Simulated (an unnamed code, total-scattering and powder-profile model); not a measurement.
# Ti2Mn: what the settings do to G(r)

Space group I4/mcm (no. 140), a = 5.7786 Å, c = 5.2711 Å.

| site | atom | x | y | z |
| --- | --- | --- | --- | --- |
| 4a | Mn | 0 | 0 | 3/4 |
| 8h | Ti | 0.1753 | 0.3247 | 1/2 |

A made-up structure: cell and coordinates come from a PBEsol relaxation of a made-up starting structure.

Simulated PDF in the usual small-box form: Gaussian pair peaks weighted by bi bj/⟨b⟩² (atomic numbers for X-rays), the baseline −4πρ₀r, resolution damping and a Fourier cut at Qmax. Base settings: X-ray weights (bi = Z), Uiso Mn 0.0063, Ti 0.0062 Å², Qmax 18 Å⁻¹, Qdamp 0.06 Å⁻¹, Qbroad 0.01 Å⁻¹, δ₂ 1 Å², r up to 10.0 Å.

Maxima of clear prominence from the shortest distance on (24 at most), r in Å (G in Å⁻²): 2.51 (6.4), 2.97 (2.1), 3.34 (-0.1), 3.75 (-2.7), 4.43 (2.5), 4.85 (1.6), 5.28 (0.9), 5.69 (2.9), 6.41 (0.9), 7.28 (1.9), 7.84 (4.7), 8.78 (1.5), 9.62 (2.6).

Change: the Ti site 2 moved by 0.0071 Å.

Maxima: 2.52 (6.4), 2.97 (2.1), 3.33 (-0.1), 3.75 (-2.7), 4.23 (2.4), 4.85 (1.7), 5.29 (0.8), 5.68 (2.9), 6.41 (0.9), 7.28 (1.9), 7.84 (4.7), 8.77 (1.5), 9.61 (2.5). Against the base, the maximum nearest 2.51 Å goes from 6.4 to 6.4 Å⁻² (shells may merge or split there), the r.m.s. of G beyond 7.0 Å goes from 2.12 to 2.11 and the largest change of G is +0.3 Å⁻², at 5.5 Å. Distances to the moved atoms change, so their peaks shift or split.

The run (unnamed code, cell relaxation, PBEsol, spin-polarised, Ti2Mn, 6 atoms, k-mesh 7×7×7, cutoff 420 eV) took 58 s on 4 threads of Arm Neoverse V2, shared host.

[A formula made up here can match a known compound.]
